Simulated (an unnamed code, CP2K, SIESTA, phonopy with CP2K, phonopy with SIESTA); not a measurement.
**BaSi3 (Pm-3m): frozen phonons in the unit cell**

Is this structure of BaSi3 (Pm-3m) stable at the zone centre, and do the programs agree?

Method: DFT PBEsol, scalar-relativistic, plane waves, PAW (first level), in the unnamed code.

The structure was built from a prototype and need not be the compound's stable phase.

### Step 1. The structure

It takes space group Pm-3m (No. 221, cubic). The conventional cell has a = 4.698 Å, b = 4.698 Å, c = 4.698 Å, α = 90.00°, β = 90.00°, γ = 90.00°. Nearest to Ba lie 12 Si at 3.32 Å. Nearest to Si lie 4 Ba at 3.32 Å and 8 Si at 3.32 Å. Farther neighbours are not listed.

### Step 2. A probe with smearing

A cheap run with smearing and empty bands tells whether the crystal has a gap, which sets the smearing width and the k meshes later on.

Input file input.yaml:

```yaml
crystal:
  lattice:
    - [4.69784117, 0.0, 0.0]
    - [0.0, 4.69784117, 0.0]
    - [0.0, 0.0, 4.69784117]
  atoms:
    - { symbol: Ba, position: [0.0, 0.0, 0.0] }
    - { symbol: Si, position: [0.0, 0.5, 0.5] }
    - { symbol: Si, position: [0.5, 0.0, 0.5] }
    - { symbol: Si, position: [0.5, 0.5, 0.0] }
kpoints:
  mp_grid: { grid: [4, 4, 4] }
hamiltonian:
  xc: pbesol
scf:
  occupations: { method: gaussian, width: 0.1 }
output:
  forces: true
  stress: true
  eigenvalues: true
```

On the command line:

```
dft run input.yaml --threads 2 --pin off --max-ram 5120MiB --backend cpu --events-out ev --progress --plain --runs-dir out
```

Numbers of over 12 decimals in the logs are rounded to 6 here.

The program printed:

```text
Engine: dft, aarch64-unknown-linux-gnu
Pseudopotentials: kind: paw
Pseudopotential: Ba, paw, valence charge 10, recommended cutoff 420 eV (normal), Ba.paw
Pseudopotential: Si, paw, valence charge 4, recommended cutoff 420 eV (normal), Si.paw
Functional definition: PBEsol
  exchange = pbesol_x
  correlation = pbesol_c
Crystal: 4 atoms, lattice volume = 103.680 Å³
Basis set: ecut = 420 eV, 2007 PW (Γ), exchange–correlation on 64×64×64 points (8 copies of the dense FFT grid, shifted against one another)
Bands: 15, of which v1, the nominal top of the filled ones, is band 11 counted from 1 (10 counted from 0)
Symmetry: 48 space group operations
Space group: Pm-3m (ITA 221), of the structure as read, at distance tolerance 4.7e-5 Å
k-points: 10 of 64
Non-local potential: Ba, projectors of the file, l = 0: 3, l = 1: 2, l = 2: 2, l = 3: 2
Non-local potential: Si, projectors of the file, l = 0: 2, l = 1: 2, l = 2: 2
[...]
E_smearing   = -0.013208  (= −TS)
  E_closure    = 0.000000  (closes the sum)
  Σ components = -7725.481596   (vs F -7725.481596, Δ=0.00e0)
--- Forces (eV/Å), atoms counted from 1 ---
  atom   1  Ba    -0.00000000     0.00000000     0.00000000
  atom   2  Si    -0.00000000     0.00000000     0.00000000
  atom   3  Si    -0.00000000     0.00000000     0.00000000
  atom   4  Si    -0.00000000    -0.00000000     0.00000000
  max |Σ_I F_I| component: 2.48e-30 eV/Å
--- Stress (GPa, compression-positive) ---
       -8.190332       0.000000       0.000000
       -0.000000      -8.190332       0.000000
        0.000000       0.000000      -8.190332
  P = ⅓ Tr σ = -8.1903 GPa (-81.903 kbar)
--- Band table (eV; the first three rows and the last of 10) ---
  k-point 0: bands = [... 7 lower, 5.1588, 5.1588, 5.1588, 8.2510, 8.2510, 8.2511, 9.8009, 9.8009]
  k-point 1: bands = [... 7 lower, 5.0606, 5.0606, 5.7903, 6.5890, 7.4478, 7.4478, 9.6521, 10.0928]
  k-point 2: bands = [... 7 lower, 4.9074, 4.9074, 5.6357, 7.2389, 7.2389, 7.4864, 7.7464, 9.7293]
  k-point 9: bands = [... 7 lower, 3.0595, 5.3659, 5.3659, 5.3659, 10.6859, 10.8930, 10.8930, 10.8930]
[key lines of the parts left out:]
SCF converged after 6 iterations
Free energy (F): -7725.481596 eV
Fermi energy:    6.867640 eV
```

It took 3.6 s on 2 threads of Arm Neoverse V2, shared host; peak memory 0.34 GiB.

Numbers from this step:

```yaml
pressure: -8.190 GPa
volume_per_atom: 25.92 Å³
gap_on_the_k_mesh: 0 eV
```

No gap opens on this mesh, so smearing is kept; the start stands at -8.2 GPa.

### Step 3. Rough relaxation

The start is far from rest, so a first relaxation with loose thresholds takes it most of the way.

Edit input.yaml of step 2 so:

```diff
@@ -20 +20,6 @@
   eigenvalues: true
+relax:
+  adjacent_minimum: "off"
+  f_tol: 0.05
+  max_steps: 80
+  cell: { stress_tol: 0.5 }
```

The program printed:

```text
[...]
Crystal: 4 atoms, lattice volume = 103.680 Å³
Basis set: ecut = 420 eV, 2007 PW (Γ), exchange–correlation on 64×64×64 points (8 copies of the dense FFT grid, shifted against one another)
Bands: 15, of which v1, the nominal top of the filled ones, is band 11 counted from 1 (10 counted from 0)
Symmetry: 48 space group operations
[...]
k-points: 10 of 64
[...]
SCF iter   1: F=—  HF=-7725.485303 eV  |F-HF|=—  |Δ(HF+E_count)|=         —  Δρ=2.47e-3  dr2=1.08e-2  ethr=1.77e-3  ⟨swp⟩=6.8  Hψ=950  notcnv=0
[...]
SCF iter   6: F=-7725.481596 eV  HF=-7725.481596 eV  |F-HF|=4.96e-9  |Δ(HF+E_count)|=   6.61e-8  Δρ=2.93e-6  dr2=1.65e-8  ethr=4.55e-10  ⟨swp⟩=6.3  Hψ=786  notcnv=0
SCF 1 converged in 6 iterations: F = -7725.481596 eV  dr2 = 1.65e-8
[...]
0.000000      -0.080397      -0.000000
       -0.000000      -0.000000      -0.080397
  P = ⅓ Tr σ = -0.0804 GPa (-0.804 kbar)
--- Band table (eV; the first three rows and the last of 10) ---
  k-point 0: bands = [... 7 lower, 7.2689, 7.2689, 7.2689, 10.7070, 10.7070, 10.7070, 11.9666, 11.9666]
  k-point 1: bands = [... 7 lower, 6.9657, 6.9657, 7.9657, 8.6609, 9.7477, 9.7477, 12.2988, 12.7593]
  k-point 2: bands = [... 7 lower, 6.6021, 6.6021, 7.3280, 9.6695, 9.6695, 10.2129, 10.5872, 12.5395]
  k-point 9: bands = [... 7 lower, 4.3939, 7.9356, 7.9356, 7.9356, 13.7255, 14.0222, 14.0222, 14.0222]
--- Relaxed structure (4 steps of the walk, 4 accepted, 1 SCFs on fresh bases) ---
  F+E_penalty+E_count = -7726.07597854 eV   max|allowed force component| = 1.828e-31 eV/Å   (the final SCF, on the basis selected at the relaxed cell)
  cell:  # Å, volume = 84.6034 Å³
    - [4.389981, 0, 0]
    - [0, 4.389981, 0]
    - [0, 0, 4.389981]
  atoms:
    - { symbol: Ba, position: [0, 0, 0] }
    - { symbol: Si, position: [0, 0.5, 0.5] }
    - { symbol: Si, position: [0.5, 0, 0.5] }
    - { symbol: Si, position: [0.5, 0.5, 0] }
[key lines of the parts left out:]
SCF converged after 3 iterations
Free energy (F): -7726.075979 eV
Fermi energy:    9.147877 eV
```

Wall time 2.6 s (2 threads); peak memory 0.36 GiB; 4.9 s of CPU time.

Step by step:

| step | energy less that of the first step (eV) | largest force component (eV/Å) | pressure (GPa) | volume (Å³) |
| --- | --- | --- | --- | --- |
| 1 | 0.0000 | 0.0000 | -8.19 | 103.68 |
| 2 | -0.5469 | 0.0000 | -3.07 | 89.24 |
| 3 | -0.5839 | 0.0000 | 1.72 | 82.38 |
| 4 | -0.5949 | 0.0000 | -0.06 | 84.60 |
| 5* | -0.5944 | 0.0000 | -0.08 | 84.60 |

Relaxation steps marked * repeat the geometry before them on a plane-wave basis chosen anew for their cell, so energy and pressure can jump there.

Forces are held to the 48 operations that the run works with; a distortion that breaks them can't arise in this run.

| conventional cell, symmetrised | before | after | change |
| --- | --- | --- | --- |
| a (Å) | 4.698 | 4.390 | -6.6 % |
| b (Å) | 4.698 | 4.390 | -6.6 % |
| c (Å) | 4.698 | 4.390 | -6.6 % |
| volume (Å³/atom) | 25.92 | 21.15 | -18.4 % |

The relaxed structure:

```xyz
4
Lattice="4.3900 0.0000 0.0000 0.0000 4.3900 0.0000 0.0000 0.0000 4.3900" Properties=species:S:1:pos:R:3 pbc="T T T"
Ba    0.0000    0.0000    0.0000
Si    0.0000    2.1950    2.1950
Si    2.1950    0.0000    2.1950
Si    2.1950    2.1950    0.0000
```

Worked out from the results:

* pressure: -0.08040 GPa
* volume per atom: 21.15 Å³

### Step 4. Relaxing the cell and atoms

Harmonic phonons need atoms free of forces, and the cell at zero pressure is wanted, so the reference level first brings cell and atoms to rest.

input.yaml, the sections that differ from step 3:

```yaml
crystal:
  lattice:
    - [4.3899806395, 0.0, 0.0]
    - [0.0, 4.3899806395, 0.0]
    - [0.0, 0.0, 4.3899806395]
  atoms:
    - { symbol: Ba, position: [0.0, 0.0, 0.0] }
    - { symbol: Si, position: [0.0, 0.5, 0.5] }
    - { symbol: Si, position: [0.5, 0.0, 0.5] }
    - { symbol: Si, position: [0.5, 0.5, 0.0] }
kpoints:
  mp_grid: { grid: [10, 10, 10] }
relax:
  adjacent_minimum: "off"
  f_tol: 0.005
  max_steps: 80
  cell: { stress_tol: 0.05 }
# hamiltonian, scf, output: as in step 3
```

The program printed:

```text
[...]
Crystal: 4 atoms, lattice volume = 84.603 Å³
Basis set: ecut = 420 eV, 1647 PW (Γ), exchange–correlation on 60×60×60 points (8 copies of the dense FFT grid, shifted against one another)
Bands: 15, of which v1, the nominal top of the filled ones, is band 11 counted from 1 (10 counted from 0)
Symmetry: 48 space group operations
[...]
k-points: 56 of 1000
[...]
SCF iter   1: F=—  HF=-7726.055208 eV  |F-HF|=—  |Δ(HF+E_count)|=         —  Δρ=1.93e-3  dr2=5.41e-3  ethr=1.77e-3  ⟨swp⟩=6.2  Hψ=5314  notcnv=0
[...]
SCF iter   6: F=-7726.054313 eV  HF=-7726.054313 eV  |F-HF|=2.26e-10  |Δ(HF+E_count)|=   2.42e-9  Δρ=6.77e-7  dr2=5.98e-10  ethr=1.22e-10  ⟨swp⟩=3.2  Hψ=3476  notcnv=0
SCF 1 converged in 6 iterations: F = -7726.054313 eV  dr2 = 5.98e-10
[...]
relax step   1: F+E_penalty+E_count = -7726.05431331 eV  Δ(F+E_penalty+E_count) = +0.000e0 eV  max|allowed force component| = 8.875e-31 eV/Å  Δτ_max = 0.0000 Å  P = +0.736 GPa  Ω = 84.603 Å³  (6 SCF iters, dr2 threshold 1.00e-7 eV, accepted)
[...]
relax step   2: F+E_penalty+E_count = -7726.05618786 eV  Δ(F+E_penalty+E_count) = -1.875e-3 eV  max|allowed force component| = 2.342e-31 eV/Å  Δτ_max = 0.0000 Å  P = -0.287 GPa  Ω = 86.083 Å³  energy of the carried Pulay correction = -1.284e-4 eV  (5 SCF iters, dr2 threshold 4.00e-7 eV, accepted)
[...]
relax step   4: F+E_penalty+E_count = -7726.05670847 eV  Δ(F+E_penalty+E_count) = -9.931e-5 eV  max|allowed force component| = 1.602e-31 eV/Å  Δτ_max = 0.0000 Å  P = -0.004 GPa  Ω = 85.663 Å³  stress off target by 3.78e-3 GPa  SCF on the basis re-selected at this cell (its energy is not comparable with the rows above)  (4 SCF iters)
basis re-selected at this cell: Δ(F+E_penalty+E_count) = -9.931e-5 eV, ΔP = +0.002 GPa vs the last step (what re-selecting the basis moved, of the pressure what is left beyond the Pulay correction that the steps carried, after the strain that the cell walked since its last selection, with what the two solves' SCF thresholds leave and, on support functions, any second-order correction that the steps lacked; it is no m [...]
SCF converged after 4 iterations
Free energy (F): -7726.056708 eV
[...]
Internal energy: -7726.046931 eV  (E = F + TS)
E sigma→0 (E₀):  -7726.051820 eV
Entropy (-TS):   -0.009777 eV (-2.444 meV/atom)
Fermi energy:    8.984369 eV
[...]
--- Stress (GPa, compression-positive) ---
       -0.003779      -0.000000      -0.000000
       -0.000000      -0.003779       0.000000
       -0.000000       0.000000      -0.003779
  P = ⅓ Tr σ = -0.0038 GPa (-0.038 kbar)
--- Band table (eV; the first three rows and the last of 56) ---
  k-point 0: bands = [... 7 lower, 7.1224, 7.1224, 7.1224, 10.5566, 10.5566, 10.5566, 11.8314, 11.8314]
  k-point 1: bands = [... 7 lower, 7.0756, 7.0756, 7.1990, 9.9474, 10.1693, 10.1693, 11.8867, 12.2990]
  k-point 2: bands = [... 7 lower, 6.9345, 6.9345, 7.5298, 8.9867, 9.7313, 9.7313, 12.0468, 12.5876]
  k-point 55: bands = [... 7 lower, 4.2857, 7.7652, 7.7652, 7.7652, 13.5296, 13.8305, 13.8305, 13.8305]
--- Relaxed structure (3 steps of the walk, 3 accepted, 1 SCFs on fresh bases) ---
[...]
cell:  # Å, volume = 85.6631 Å³
    - [4.408234, 0, 0]
    - [0, 4.408234, 0.0]
    - [0, 0.0, 4.408234]
  atoms:
    - { symbol: Ba, position: [0, 0, 0] }
    - { symbol: Si, position: [0, 0.5, 0.5] }
    - { symbol: Si, position: [0.5, 0, 0.5] }
    - { symbol: Si, position: [0.5, 0.5, 0] }
```

Wall time 7.4 s (2 threads); peak memory 0.42 GiB.

Step by step:

| step | energy less that of the first step (eV) | largest force component (eV/Å) | pressure (GPa) | volume (Å³) |
| --- | --- | --- | --- | --- |
| 1 | 0.0000 | 0.0000 | 0.74 | 84.60 |
| 2 | -0.0019 | 0.0000 | -0.29 | 86.08 |
| 3 | -0.0023 | 0.0000 | -0.01 | 85.66 |
| 4* | -0.0024 | 0.0000 | 0.00 | 85.66 |

Relaxation steps marked * repeat the geometry before them on a plane-wave basis chosen anew for their cell, so energy and pressure can jump there.

The run keeps the 48 symmetry operations that it works with, so distortions that break them were not tested.

| conventional cell, symmetrised | before | after | change |
| --- | --- | --- | --- |
| a (Å) | 4.390 | 4.408 | +0.4 % |
| b (Å) | 4.390 | 4.408 | +0.4 % |
| c (Å) | 4.390 | 4.408 | +0.4 % |
| volume (Å³/atom) | 21.15 | 21.42 | +1.3 % |

Worked out from the results:

- pressure: -0.003779 GPa
- volume per atom: 21.42 Å³

### Step 5. Tight relaxation

Linear response wants forces and stress near zero, so the relaxation is tightened. Mesh or smearing change with it, which can move the cell a little.

input.yaml, the sections that differ from step 4:

```yaml
crystal:
  lattice:
    - [4.4082341637, 0.0, 0.0]
    - [0.0, 4.4082341637, 0.0]
    - [0.0, 0.0, 4.4082341637]
  atoms:
    - { symbol: Ba, position: [0.0, 0.0, 0.0] }
    - { symbol: Si, position: [0.0, 0.5, 0.5] }
    - { symbol: Si, position: [0.5, 0.0, 0.5] }
    - { symbol: Si, position: [0.5, 0.5, 0.0] }
scf:
  occupations: { method: methfessel_paxton, width: 0.15 }
relax:
  adjacent_minimum: "off"
  f_tol: 0.001
  max_steps: 60
  cell: { stress_tol: 0.01 }
# kpoints, hamiltonian, output: as in step 4
```

The program printed:

```text
[...]
Crystal: 4 atoms, lattice volume = 85.663 Å³
Basis set: ecut = 420 eV, 1743 PW (Γ), exchange–correlation on 60×60×60 points (8 copies of the dense FFT grid, shifted against one another)
Bands: 15, of which v1, the nominal top of the filled ones, is band 11 counted from 1 (10 counted from 0)
Symmetry: 48 space group operations
[...]
k-points: 56 of 1000
[...]
SCF iter   1: F=—  HF=-7726.054003 eV  |F-HF|=—  |Δ(HF+E_count)|=         —  Δρ=1.94e-3  dr2=5.58e-3  ethr=1.77e-3  ⟨swp⟩=6.0  Hψ=5195  notcnv=0
[...]
SCF iter   5: F=-7726.052856 eV  HF=-7726.052856 eV  |F-HF|=4.43e-9  |Δ(HF+E_count)|=   1.53e-7  S|Δr|=    0.00e0  Δρ=6.46e-6  dr2=3.00e-8  ethr=4.55e-10  ⟨swp⟩=5.5  Hψ=5160  notcnv=0
SCF 1 converged in 5 iterations: F = -7726.052856 eV  dr2 = 3.00e-8
[...]
relax step   1: F+E_penalty+E_count = -7726.05285554 eV  Δ(F+E_penalty+E_count) = +0.000e0 eV  max|allowed force component| = 1.750e-30 eV/Å  Δτ_max = 0.0000 Å  P = -0.010 GPa  Ω = 85.663 Å³  (5 SCF iters, dr2 threshold 1.00e-7 eV, accepted)
[...]
relax step   2: F+E_penalty+E_count = -7726.05285777 eV  Δ(F+E_penalty+E_count) = -2.224e-6 eV  max|allowed force component| = 4.026e-31 eV/Å  Δτ_max = 0.0000 Å  P = +0.004 GPa  Ω = 85.642 Å³  energy of the carried Pulay correction = +1.807e-6 eV  (4 SCF iters, dr2 threshold 2.64e-10 eV, accepted)
[...]
relax step   3: F+E_penalty+E_count = -7726.05285514 eV  Δ(F+E_penalty+E_count) = +2.631e-6 eV  max|allowed force component| = 1.890e-31 eV/Å  Δτ_max = 0.0000 Å  P = +0.004 GPa  Ω = 85.642 Å³  stress off target by 3.86e-3 GPa  SCF on the basis re-selected at this cell (its energy is not comparable with the rows above)  (4 SCF iters)
[...]
SCF converged after 4 iterations
Stability not checked: this state was not tested for a lower state beside it, because cold or Methfessel-Paxton smearing, or corrected tetrahedra, fill the levels in a way that the test cannot read (fill_not_monotonic; see scf.lower_state_search)
Free energy (F): -7726.052855 eV
[...]
Internal energy: -7726.049959 eV  (E = F + TS)
E sigma→0 (E₀):  -7726.052131 eV
Entropy (-TS):   -0.002896 eV (-0.724 meV/atom)
Fermi energy:    8.989140 eV
[...]
--- Stress (GPa, compression-positive) ---
        0.003862       0.000000       0.000000
        0.000000       0.003862       0.000000
       -0.000000       0.000000       0.003862
  P = ⅓ Tr σ = 0.0039 GPa (0.039 kbar)
--- Band table (eV; the first three rows and the last of 56) ---
  k-point 0: bands = [... 7 lower, 7.1252, 7.1252, 7.1252, 10.5597, 10.5597, 10.5597, 11.8341, 11.8341]
  k-point 1: bands = [... 7 lower, 7.0783, 7.0783, 7.2017, 9.9504, 10.1722, 10.1722, 11.8895, 12.3021]
  k-point 2: bands = [... 7 lower, 6.9371, 6.9371, 7.5325, 8.9895, 9.7342, 9.7342, 12.0496, 12.5913]
  k-point 55: bands = [... 7 lower, 4.2874, 7.7686, 7.7686, 7.7686, 13.5336, 13.8344, 13.8344, 13.8344]
--- Relaxed structure (2 steps of the walk, 2 accepted, 1 SCFs on fresh bases) ---
[...]
cell:  # Å, volume = 85.6423 Å³
    - [4.407876, 0, 0.0]
    - [0, 4.407876, 0.0]
    - [0.0, 0.0, 4.407876]
  atoms:
    - { symbol: Ba, position: [0, 0, 0] }
    - { symbol: Si, position: [0, 0.5, 0.5] }
    - { symbol: Si, position: [0.5, 0, 0.5] }
    - { symbol: Si, position: [0.5, 0.5, 0] }
```

Wall time 5.5 s (2 threads); peak memory 0.43 GiB; 11 s of CPU time.

Little changed from the start: no atom moved by 0.005 Å and no cell edge by 0.1 %.

Worked out from the results:

```
pressure        : 0.003862 GPa
volume per atom : 21.41 Å³
```

The pressure is down to 0.004 GPa, small enough for phonons.

(Continued in part 2 of 3.)

[Host names and launcher messages were left out of these logs when they were recorded.]

[Logs are printed without paths, hosts, clocks, repeated set-up lines and the standing remarks that a program may print on its own settings, such as how far it seeks lower states.]

[Hosts, paths, dates, database ids (printed as entryN), source tags and the programs' standing remarks are cut or masked in the printed files.]
